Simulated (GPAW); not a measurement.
Planning a run of GPAW 26.7.0 on CsH (honeycomb monolayer). The input:

```python
import json
import numpy as np
from gpaw.mpi import world
from gpaw.response.g0w0 import G0W0

gw = G0W0('full.gpw',
    filename='gw',
    kpts=[0, 4, 6],
    bands=(3, 7),
    ecut=24,
    nbands=63,
    truncation='2D',
    integrate_gamma='sphere',
    q0_correction=True,
    frequencies={'type': 'nonlinear', 'domega0': 0.15, 'omega2': 15.0},
    eta=0.1,
    nblocksmax=True)
gw.calculate()
res = {mode: {k: v for k, v in r.items() if k != 'sigma_eskwn'}
       for mode, r in gw.all_results.items()}

if world.rank == 0:
    with open('result.json', 'w') as f:
        json.dump(res, f, default=lambda x: x.tolist())
```

```sh
mpirun -n 4 gpaw python run.py
```

The stored states that it reads are on a 9×9×1 mesh. The cell holds 2 atoms: 1 Cs and 1 H. Cell: a = 4.908 Å, b = 4.908 Å, c = 11.400 Å, α = 90.0°, β = 90.0°, γ = 120.0°. Vacuum lies along c.

How long will it take on 4 MPI ranks of Arm Neoverse V1, shared host, and how much memory?

It took 1.8 min; on shared hardware allow 54 s to 3.6 min. Peak host memory was 1.7 GiB.

The screening grows as filled bands × empty bands × pairs of k points, times the square of the screening basis for the matrix.

[Paths, hosts, dates, memory and timing lines, banners, echoed tables and standing remarks are left out of the program output.]

[Logs are printed without paths, hosts, clocks, repeated set-up lines and the standing remarks that a program may print on its own settings, such as how far it seeks lower states.]

[Runs of the session that timed out or met a known fault of the program may be left out.]

[Hosts, paths, dates, database ids (printed as entryN), source tags and the programs' standing remarks are cut or masked in the printed files.]
